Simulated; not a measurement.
# 1T-ZrSe2 monolayer in a perpendicular field, part 2 of 3

Wanted: the out-of-plane response of the 1T-ZrSe2 monolayer. A positive field points along +c.

Plane-wave DFT, PBEsol-D3(BJ), built-in PAW (the session's first sound run).

So far. Step 2 (Relaxing the slab): The lattice constant a goes from 3.800 to 3.698 Å.

**3. Single point, field 0**

A sawtooth potential applies the field, turning back in the middle of the vacuum. With the dipole correction the typed value is the field outside the slab. The induced dipole is small, so the SCF threshold is tight.

The cell differs from the one that the last finished run ended in (c 30.727 → 21.187 Å).

Input file input.yaml:

```yaml
crystal:
  lattice:
    - [3.6979251544, 0.0, 0.0]
    - [-1.8489625772, 3.202497125, 0.0]
    - [0.0, 0.0, 21.1870917363]
  atoms:
    - { symbol: Se, position: [0.6666666667, 0.3333333333, 0.4247869463] }
    - { symbol: Zr, position: [0.0, 0.0, 0.5] }
    - { symbol: Se, position: [0.3333333333, 0.6666666667, 0.5752130537] }
kpoints:
  mp_grid: { grid: [12, 12, 1] }
  band_path:
    path: [[0, 0, 0], [0.5, 0, 0], [0.33333333, 0.33333333, 0], [0, 0, 0]]
    npoints: 16
hamiltonian:
  xc: pbesol
  dispersion: d3bj
scf:
  occupations: { method: fermi_dirac, width: 0.05 }
  convergence: { dr2_threshold: 1.0e-10 }
efield:
  axis: 3
  dipole_correction: true
  ramp_position: 0.97
  ramp_width: 0.06
  amplitude: 0
output:
  dos: { projected: true, e_range: [-6, 5] }
  bader: true
  write_potential: true
  write_density: true
  volumetric_format: npy
  elf: true
```

Command:

```sh
dft run input.yaml --threads 2 --pin off --max-ram 3072MiB --backend cpu --events-out ev --progress --plain --runs-dir out
```

Numbers of over 12 decimals in the logs are rounded to 6 here.

The program printed:

```text
[...]
Crystal: 3 atoms, lattice volume = 250.910 Å³
Basis set: ecut = 420 eV, 4919 PW (Γ)
Bands: 27, of which v1, the nominal top of the filled ones, is band 22 counted from 1 (21 counted from 0)
Symmetry: 6 space group operations
k-points: 19 of 144 (time reversal used)
[...]
SCF iter   1: F=—  HF=-14981.716637 eV  |F-HF|=—  |Δ(HF+E_count)|=         —  Δρ=1.46e-3  dr2=7.39e-3  ethr=1.77e-3  p=0.000 e·Å  D=3.82e-14 V/Å  ΔV_dip=-0.00 eV  dr2_dipole=2.46e-8  V_vac-E_F(+/−)=5.34/5.34 eV  ⟨swp⟩=7.3  Hψ=2352  notcnv=0
efield: sawtooth ramp at fractional position 0.9700 (set: `efield.ramp_position`, or a place that a band, a saddle search or an elastic batch's reference lends), width 0.0600; the density the first Hamiltonian is built on has a dipole p = 0.000 e·Å; the dipole correction subtracts the counter field D = 3.82e-14 V/Å, which shifts the + side's vacuum level by -0.00 eV against the − side's; the planar-averaged density in the ramp window peaks in size at 4.5e-6 e/Å³
[...]
SCF iter   2: F=—  HF=-14981.719797 eV  |F-HF|=—  |Δ(HF+E_count)|=   3.16e-3  Δρ=1.66e-3  dr2=2.11e-2  ethr=1.68e-5  p=0.000 e·Å  D=8.60e-5 V/Å  ΔV_dip=-0.00 eV  dr2_dipole=3.17e-7  V_vac-E_F(+/−)=5.33/5.33 eV  ⟨swp⟩=2.7  Hψ=1198  notcnv=0  defer=3
[...]
SCF iter   9: F=-14981.715273 eV  HF=-14981.715273 eV  |F-HF|=2.55e-11  |Δ(HF+E_count)|=  5.33e-10  Δρ=1.06e-7  dr2=7.44e-11  ethr=1.00e-12  p=-0.000 e·Å  D=-2.43e-7 V/Å  ΔV_dip=0.00 eV  dr2_dipole=2.44e-12  V_vac-E_F(+/−)=5.35/5.35 eV  ⟨swp⟩=3.7  Hψ=1906  notcnv=0
SCF 1 converged in 9 iterations: F = -14981.715273 eV  dr2 = 7.44e-11
[...]
NSCF: frozen V_eff on 49 k-points
efield: sawtooth ramp at fractional position 0.9700 (kept from the solve that this one continues, or follows in the run), width 0.0600; the density the first Hamiltonian is built on has a dipole p = -0.000 e·Å; the dipole correction subtracts the counter field D = -2.43e-7 V/Å, which shifts the + side's vacuum level by +0.00 eV against the − side's; the planar-averaged density in the ramp window peaks in size at 4.3e-6 e/Å³
WARN: The output density's exchange-correlation potential varies sharply where the density is thin. Do not read a vacuum level from v_tot or v_xc, or from such a field of the output density. On a cell that repeats whose density bears no net charge and no dipole along the vacuum's axis use v_es (v_loc + v_h of the components); under efield.dipole_correction with no amplitude use v_es + v_field, which holds any externa [...]
SCF converged after 9 iterations
Free energy (F): -14981.715273 eV
[...]
Internal energy: -14981.713493 eV  (E = F + TS)
E sigma→0 (E₀):  -14981.714383 eV
Entropy (-TS):   -0.001780 eV (-0.593 meV/atom)
Fermi energy:    -1.013934 eV
Dipole field:    D = 0.000002 V/Å  (p = 0.000002 e·Å, saw-weighted, corrected)
Work function:   Φ+ = 5.3532 eV   Φ− = 5.3532 eV
Levels:          The Fermi level and band energies are counted from a zero that moves with the ramp; work functions are not
[...]
--- Band table (eV; the first three rows and the last of 19) ---
  k-point 0: bands = [... 18 lower, -3.6805, -2.5053, -1.0870, -1.0870, -0.0517, -0.0517, 0.4143, 3.4106, ... 1 higher]
  k-point 1: bands = [... 18 lower, -3.6443, -2.2734, -1.7404, -1.3820, 0.0131, 0.2667, 0.6057, 2.9689, ... 1 higher]
  k-point 2: bands = [... 18 lower, -3.5637, -2.8525, -2.0136, -1.8236, -0.1539, 0.7642, 0.9677, 2.5130, ... 1 higher]
  k-point 18: bands = [... 18 lower, -4.7913, -3.4405, -3.4405, -3.3078, 0.8283, 1.2913, 1.2913, 3.4256, ... 1 higher]
--- Bader charges: 3 sites ---
  site symbol  charge [e]  shift [e]
     0     Se     -0.9265     0.0005
     1     Zr      1.8530     0.0010
     2     Se     -0.9265     0.0005
  estimated error of the sums over rays = 7.4e-4 e
```

Run time: 42 s. Hardware: 2 threads of Arm Neoverse N1, shared host; peak memory 0.52 GiB.

Reading the cycles: dr2 is the Hartree energy of the density residual (eV), the measure of convergence; HF is the Harris–Foulkes estimate of the energy, which meets the free energy F at convergence.

This step gave:

```yaml
energy_at_zero_smearing: -14981.7144 eV
dipole_along_the_normal: 2.26e-6 e·Å
gap_along_the_path: 0.1998 eV
smallest_direct_gap_along_the_path: 1.035 eV
ionisation_energy_upper_face: 5.426 eV
electron_affinity_upper_face: 5.226 eV
gap_the_smaller_of_path_and_mesh: 0.1998 eV
```

Running mean over a fixed 2.5 Å (it still follows the layers) of the planar mean; the ramp of the sawtooth is left out. Electron's electrostatic potential energy less the Fermi level against z:

```tsv
z (Å)	electron's electrostatic potential energy less the Fermi level (eV)
2.94	5.35
3.38	5.35
3.83	5.35
4.12	5.35
4.56	5.35
5.00	5.35
5.44	5.35
5.89	5.33
6.18	5.31
6.62	5.17
7.06	4.62
7.50	3.43
7.95	1.97
8.39	0.283
8.68	-0.982
9.12	-3.48
9.56	-6.22
10.01	-7.66
10.45	-8.09
10.74	-8.09
11.18	-7.66
11.62	-6.22
12.06	-3.48
12.51	-0.982
12.80	0.283
13.24	1.97
13.68	3.43
14.12	4.62
14.57	5.17
15.01	5.31
15.30	5.33
15.74	5.35
16.18	5.35
16.63	5.35
17.07	5.35
17.36	5.35
17.80	5.35
18.24	5.35
```

The density of states has structure finer than the step of the table below, so its rows give means over 0.25 eV, whole bins alone (the curve runs from -6 to 2.11 eV). Peaks (eV: height): -3.900: 5.55, -3.790: 8.41, -3.630: 9.15, -2.880: 16.0, -2.660: 15.9, -1.780: 8.91, 1.880: 4.42.

Density of states against energy, zero at the Fermi level of the run, which the smearing sets inside the gap; means over each step:

```tsv
energy (eV)	density of states (states/eV a cell)
-5.25	0
-5.00	0.0563
-4.75	1.06
-4.50	1.49
-4.25	2.40
-4.00	2.48
-3.75	5.01
-3.50	3.12
-3.25	1.02
-3.00	4.88
-2.75	5.16
-2.50	4.77
-2.25	1.89
-2.00	1.93
-1.75	3.77
-1.50	3.08
-1.25	2.99
-1.00	1.91
-0.75	0.840
-0.50	0.321
-0.25	0.198
0.00	0.00881
0.25	0.685
0.50	1.24
0.75	1.46
1.00	2.55
1.25	1.40
1.50	1.45
1.75	1.94
```

Projected DOS per atom over height of the atomic layer and energy from the Fermi level. Layers: Se Zr Se from below.

Values in states/eV, 22 rows by 3 columns, each cell a mean:
```
0.28 1.36 0.28
0.21 1.13 0.21
0.20 1.54 0.20
0.19 1.30 0.19
0.14 0.83 0.14
0.02 0.13 0.02
0.09 0.03 0.09
0.24 0.12 0.24
0.95 0.17 0.95
1.31 0.37 1.31
1.39 0.38 1.39
0.71 0.36 0.71
2.00 1.86 2.00
1.40 1.26 1.40
0.47 0.44 0.47
1.73 1.01 1.73
0.88 0.79 0.88
0.69 0.68 0.69
0.32 0.37 0.32
0.01 0.01 0.01
0.00 0.00 0.00
0.00 0.00 0.00
```
Columns: height of the atomic layer (Å) from 9 to 12.2; rows upwards: energy from the Fermi level (eV) from -5.96 to 2.05.

Electronic bands along the path, in eV, zero at the Fermi level of the run, which the smearing sets inside the gap:

```tsv
point	band 19	band 20	band 21	band 22	band 23	band 24	band 25	band 26
Γ	-2.67	-1.49	-0.07	-0.07	0.96	0.96	1.43	4.42
halfway	-2.86	-2.50	-1.11	-1.08	0.58	2.16	2.31	3.65
M	-2.93	-2.68	-1.78	-1.17	0.13	2.65	3.08	4.79
halfway	-2.83	-2.66	-2.33	-1.85	1.02	2.57	2.74	4.11
K	-3.78	-2.43	-2.43	-2.29	1.84	2.31	2.31	4.44
halfway	-3.18	-2.29	-2.00	-1.07	1.21	1.60	2.73	3.69
Γ	-2.67	-1.49	-0.07	-0.07	0.96	0.96	1.43	4.42
```

Electrostatic potential energy in the ca plane at fractional y = 0.000, with atoms of Zr within 0.2 Å of it. With pseudopotentials it is smooth inside the atoms' cores, unlike the true potential.

Values in eV, 6 rows by 16 columns, each cell a mean:
```
  4   4   4   4   4   4   4  -2 -30 -29  -1   4   4   4   4   4
  4   4   4   4   4   4   3  -1 -11 -11   0   3   4   4   4   4
  4   4   4   4   4   4   2  -3  -1  -1  -3   2   4   4   4   4
  4   4   4   4   4   4   2  -2  -2  -2  -2   2   4   4   4   4
  4   4   4   4   4   4   3  -1 -18 -17   0   3   4   4   4   4
  4   4   4   4   4   4   4  -2 -32 -31  -2   4   4   4   4   4
```
Columns run along c (16.0 Å, from fractional 0.08 to 0.84 of the cell; values clipped at the 3rd and 97th percentile), rows up along a (3.7 Å). Atoms in or near the plane, at fractional coordinates: Zr at (0.50, 0.00).

ELF in the ca plane at fractional y = 0.000, with atoms of Zr within 0.2 Å of it. It is the smooth field of the valence electrons, not physical close to the nuclei.

Ten even steps from '0' (0.00) to '9' (0.77), each cell a mean:
```
00000000000000000001116968931110000000000000
00000000000000000123323899523431000000000000
00000000000000001367763233247764210000000000
00000000000000014689986312589987521000000000
00000000000000025899998523799998631000000000
00000000000000024799997423689998631000000000
00000000000000013578874211368886410000000000
00000000000000001245532576335643100000000000
00000000000000000012215999821210000000000000
00000000000000000001017826930100000000000000
```
Columns run along c (16.0 Å, from fractional 0.08 to 0.84 of the cell), rows up along a (3.7 Å). Atoms in or near the plane, at fractional coordinates: Zr at (0.50, 0.00).

Valence density in the ca plane at fractional y = 0.000, with atoms of Zr within 0.2 Å of it. It is the smooth field of the valence electrons, not physical close to the nuclei.

Ten steps, logarithmic in the rise over the least value, from '0' (0.0 e/Å³) to '9' (3.9 e/Å³), each cell a mean:
```
00000000000000000012247999853211000000000000
00000000000000000112345898643321000000000000
00000000000000000123444555444332100000000000
00000000000000001234444333444442100000000000
00000000000000001234554333445543100000000000
00000000000000001234544333445543100000000000
00000000000000001134444444444432100000000000
00000000000000000123345677543321000000000000
00000000000000000012246999753211000000000000
00000000000000000011247999853210000000000000
```
Columns run along c (16.0 Å, from fractional 0.08 to 0.84 of the cell), rows up along a (3.7 Å). Atoms in or near the plane, at fractional coordinates: Zr at (0.50, 0.00).

The gap is 0.20 eV, with the valence edge 5.43 eV and the conduction edge 5.23 eV under the upper vacuum level.

**4. Single point, field 0.05 V/Å**

Changes to input.yaml since step 3:

```diff
@@ -25,6 +25,4 @@
   ramp_width: 0.06
-  amplitude: 0
+  amplitude: 0.05
 output:
-  dos: { projected: true, e_range: [-6, 5] }
-  bader: true
   write_potential: true
@@ -32,2 +30 @@
   volumetric_format: npy
-  elf: true
```

The program printed:

```text
[...]
Crystal: 3 atoms, lattice volume = 250.910 Å³
Basis set: ecut = 420 eV, 4919 PW (Γ)
Bands: 27, of which v1, the nominal top of the filled ones, is band 22 counted from 1 (21 counted from 0)
Symmetry: 6 space group operations
k-points: 19 of 144 (time reversal used)
[...]
k-point 0: bands = [... 18 lower, -3.6806, -2.5054, -1.0871, -1.0871, -0.0518, -0.0518, 0.4142, 3.4004, ... 1 higher]
  k-point 1: bands = [... 18 lower, -3.6443, -2.2735, -1.7405, -1.3821, 0.0130, 0.2666, 0.6056, 2.9684, ... 1 higher]
  k-point 2: bands = [... 18 lower, -3.5638, -2.8526, -2.0138, -1.8237, -0.1540, 0.7641, 0.9675, 2.5127, ... 1 higher]
  k-point 18: bands = [... 18 lower, -4.7914, -3.4463, -3.4348, -3.3079, 0.8282, 1.2911, 1.2914, 3.4227, ... 1 higher]
[key lines of the parts left out:]
SCF converged after 11 iterations
Free energy (F): -14981.715705 eV
Fermi energy:    -1.014022 eV
Dipole field:    D = 0.012465 V/Å  (p = 0.017284 e·Å, saw-weighted, corrected)
```

It took 25 s on 2 threads; peak memory 0.48 GiB; 46 s of CPU time.

The dipole is 0.0173 e·Å, and the gap 0.200 eV.

**5. Single point, field -0.05 V/Å**

Changes to input.yaml since step 4:

```diff
@@ -25,3 +25,3 @@
   ramp_width: 0.06
-  amplitude: 0.05
+  amplitude: -0.05
 output:
```

The program printed:

```text
[...]
Crystal: 3 atoms, lattice volume = 250.910 Å³
Basis set: ecut = 420 eV, 4919 PW (Γ)
Bands: 27, of which v1, the nominal top of the filled ones, is band 22 counted from 1 (21 counted from 0)
Symmetry: 6 space group operations
k-points: 19 of 144 (time reversal used)
[...]
k-point 0: bands = [... 18 lower, -3.6806, -2.5054, -1.0871, -1.0871, -0.0518, -0.0518, 0.4142, 3.4004, ... 1 higher]
  k-point 1: bands = [... 18 lower, -3.6444, -2.2735, -1.7405, -1.3821, 0.0130, 0.2666, 0.6056, 2.9684, ... 1 higher]
  k-point 2: bands = [... 18 lower, -3.5638, -2.8526, -2.0138, -1.8237, -0.1540, 0.7641, 0.9675, 2.5127, ... 1 higher]
  k-point 18: bands = [... 18 lower, -4.7914, -3.4464, -3.4348, -3.3079, 0.8282, 1.2911, 1.2914, 3.4227, ... 1 higher]
[key lines of the parts left out:]
SCF converged after 11 iterations
Free energy (F): -14981.715705 eV
Fermi energy:    -1.014023 eV
Dipole field:    D = -0.012467 V/Å  (p = -0.017288 e·Å, saw-weighted, corrected)
```

It took 24 s on 2 threads; peak memory 0.48 GiB.

The dipole is -0.0173 e·Å, and the gap 0.200 eV.

**6. Atoms held, field 0.1 V/Å**

Changes to input.yaml since step 5:

```diff
@@ -25,3 +25,3 @@
   ramp_width: 0.06
-  amplitude: -0.05
+  amplitude: 0.1
 output:
```

The program printed:

```text
[...]
Crystal: 3 atoms, lattice volume = 250.910 Å³
Basis set: ecut = 420 eV, 4919 PW (Γ)
Bands: 27, of which v1, the nominal top of the filled ones, is band 22 counted from 1 (21 counted from 0)
Symmetry: 6 space group operations
k-points: 19 of 144 (time reversal used)
[...]
k-point 0: bands = [... 18 lower, -3.6810, -2.5057, -1.0874, -1.0874, -0.0521, -0.0521, 0.4138, 3.3686, ... 1 higher]
  k-point 1: bands = [... 18 lower, -3.6447, -2.2739, -1.7408, -1.3824, 0.0127, 0.2663, 0.6052, 2.9669, ... 1 higher]
  k-point 2: bands = [... 18 lower, -3.5641, -2.8529, -2.0141, -1.8240, -0.1543, 0.7638, 0.9670, 2.5117, ... 1 higher]
  k-point 18: bands = [... 18 lower, -4.7918, -3.4524, -3.4294, -3.3081, 0.8279, 1.2906, 1.2912, 3.4195, ... 1 higher]
[key lines of the parts left out:]
SCF converged after 11 iterations
Free energy (F): -14981.717002 eV
Fermi energy:    -1.014326 eV
Dipole field:    D = 0.024935 V/Å  (p = 0.034575 e·Å, saw-weighted, corrected)
```

It took 25 s on 2 threads; peak memory 0.47 GiB.

The dipole is 0.0346 e·Å, and the gap 0.200 eV.

**7. Atoms held, field 0.2 V/Å**

Changes to input.yaml since step 6:

```diff
@@ -25,3 +25,3 @@
   ramp_width: 0.06
-  amplitude: 0.1
+  amplitude: 0.2
 output:
```

The program printed:

```text
[...]
Crystal: 3 atoms, lattice volume = 250.910 Å³
Basis set: ecut = 420 eV, 4919 PW (Γ)
Bands: 27, of which v1, the nominal top of the filled ones, is band 22 counted from 1 (21 counted from 0)
Symmetry: 6 space group operations
k-points: 19 of 144 (time reversal used)
[...]
k-point 0: bands = [... 18 lower, -3.6823, -2.5073, -1.0887, -1.0887, -0.0533, -0.0533, 0.4122, 3.2279, ... 1 higher]
  k-point 1: bands = [... 18 lower, -3.6460, -2.2754, -1.7420, -1.3837, 0.0114, 0.2651, 0.6034, 2.9594, ... 1 higher]
  k-point 2: bands = [... 18 lower, -3.5654, -2.8541, -2.0155, -1.8252, -0.1555, 0.7625, 0.9650, 2.5076, ... 1 higher]
  k-point 18: bands = [... 18 lower, -4.7932, -3.4652, -3.4192, -3.3092, 0.8266, 1.2890, 1.2902, 3.4124, ... 1 higher]
[key lines of the parts left out:]
SCF converged after 11 iterations
Free energy (F): -14981.722188 eV
Fermi energy:    -1.015539 eV
Dipole field:    D = 0.049876 V/Å  (p = 0.069159 e·Å, saw-weighted, corrected)
```

The job ended after 25 s (2 threads; peak memory 0.48 GiB).

The dipole is 0.0692 e·Å, and the gap 0.200 eV.

**8. Single point, field 0.3 V/Å**

Changes to input.yaml since step 7:

```diff
@@ -25,4 +25,6 @@
   ramp_width: 0.06
-  amplitude: 0.2
+  amplitude: 0.3
 output:
+  dos: { projected: true, e_range: [-6, 5] }
+  bader: true
   write_potential: true
@@ -30 +32,2 @@
   volumetric_format: npy
+  elf: true
```

The program printed:

```text
[...]
Crystal: 3 atoms, lattice volume = 250.910 Å³
Basis set: ecut = 420 eV, 4919 PW (Γ)
Bands: 27, of which v1, the nominal top of the filled ones, is band 22 counted from 1 (21 counted from 0)
Symmetry: 6 space group operations
k-points: 19 of 144 (time reversal used)
[...]
k-point 2: bands = [... 18 lower, -3.5677, -2.8562, -2.0179, -1.8273, -0.1576, 0.7604, 0.9616, 2.4997, ... 1 higher]
  k-point 18: bands = [... 18 lower, -4.7957, -3.4789, -3.4098, -3.3110, 0.8245, 1.2865, 1.2883, 3.4042, ... 1 higher]
--- Bader charges: 3 sites ---
  site symbol  charge [e]  shift [e]
     0     Se     -0.9422     0.0005
     1     Zr      1.8527     0.0010
     2     Se     -0.9106     0.0005
  estimated error of the sums over rays = 8.5e-4 e
[key lines of the parts left out:]
SCF converged after 12 iterations
Free energy (F): -14981.730834 eV
Fermi energy:    -1.017574 eV
Dipole field:    D = 0.074831 V/Å  (p = 0.103763 e·Å, saw-weighted, corrected)
```

Wall time 46 s (2 threads); peak memory 0.51 GiB; 88 s of CPU time.

The dipole is 0.104 e·Å, and the gap 0.200 eV.

**9. Response, atoms held**

This step: plane-wave DFT, PBEsol-D3(BJ), built-in PAW; response to a field along the normal, atoms held.

The dipoles give the slope, and the difference of two potentials shows where the field is screened.

This step gave:

| Property | Result |
| --- | --- |
| equivalent conductor thickness p/(ε₀AE) | 5.283 Å |
| distance between the outer atoms | 3.187 Å |

Table of dipole of the cell by applied field:

```tsv
applied field (V/Å)	dipole of the cell (e·Å)
-0.050	-0.0173
0.000	2.3e-6
0.050	0.0173
0.100	0.0346
0.200	0.0692
0.300	0.104
```

Local field over the applied field, running mean. From the potentials at -0.05 and 0.05 V/Å; running mean over 2.5 Å. The local field over applied field by z:

```tsv
z (Å)	local field over applied field
4.5	0.999
5.0	0.997
5.5	0.990
6.0	0.970
6.5	0.918
7.0	0.810
7.5	0.649
8.0	0.469
8.5	0.294
9.0	0.153
9.5	0.0771
10.0	0.0511
10.5	0.0408
11.0	0.0459
11.5	0.0638
12.0	0.116
12.5	0.235
13.0	0.402
13.5	0.582
14.0	0.754
14.5	0.885
15.0	0.956
15.5	0.985
16.0	0.995
16.5	0.998
17.0	1.000
```

Electrons, planar mean, per unit field. Table of induced electron density by z:

```tsv
z (Å)	induced electron density (e/Å³ per V/Å)
4.12	1.6e-6
4.41	3.3e-6
4.86	9.5e-6
5.15	1.9e-5
5.59	5.3e-5
5.89	1.0e-4
6.18	2.0e-4
6.62	5.0e-4
6.92	9.1e-4
7.21	0.00158
7.65	0.00301
7.95	0.00372
8.39	0.00270
8.68	0.00126
8.98	5.3e-4
9.42	5.5e-4
9.71	5.8e-5
10.01	-7.2e-4
10.45	-2.9e-4
10.74	2.8e-4
11.18	7.2e-4
11.48	-5.8e-5
11.77	-5.5e-4
12.21	-5.3e-4
12.51	-0.00126
12.80	-0.00270
13.24	-0.00372
13.54	-0.00301
13.98	-0.00158
14.27	-9.1e-4
14.57	-5.0e-4
15.01	-2.0e-4
15.30	-1.0e-4
15.60	-5.3e-5
16.04	-1.9e-5
16.33	-9.5e-6
16.77	-3.3e-6
17.07	-1.6e-6
```

The smaller of the gaps on the path and on the k-mesh, counted as 0 under 0.03 eV. The gap stays at 0.200 eV for applied field from -0.05 to 0.3 V/Å.

By hand: between -0.05 and 0.05 V/Å the dipole changes by 0.03457 e·Å, a slope of 0.3457 e·Å²/V. A perfect conductor of thickness t has p = ε₀AEt, so t = 180.95 × 0.3457 / 11.843 = 5.28 Å (e/ε₀ = 180.95 V·Å, A in Å²).

The induced dipole is that of a conductor 5.28 Å thick.

[end of part 2 of 3]

[Logs are printed without paths, hosts, clocks, repeated set-up lines and the standing remarks that a program may print on its own settings, such as how far it seeks lower states.]

[Hosts, paths, dates, database ids (printed as entryN), source tags and the programs' standing remarks are cut or masked in the printed files.]

[Maps of the electrostatic potential energy from the program leave out the sawtooth potential of an applied field or a dipole correction, so their vacuum need not be flat; planar profiles and work functions include it.]

[The density of states shown here was stored with 400 of the rows of the run's finer table, so its peaks can read low, often by over a quarter, or be missed, and its means over a window can be off by a tenth or more.]
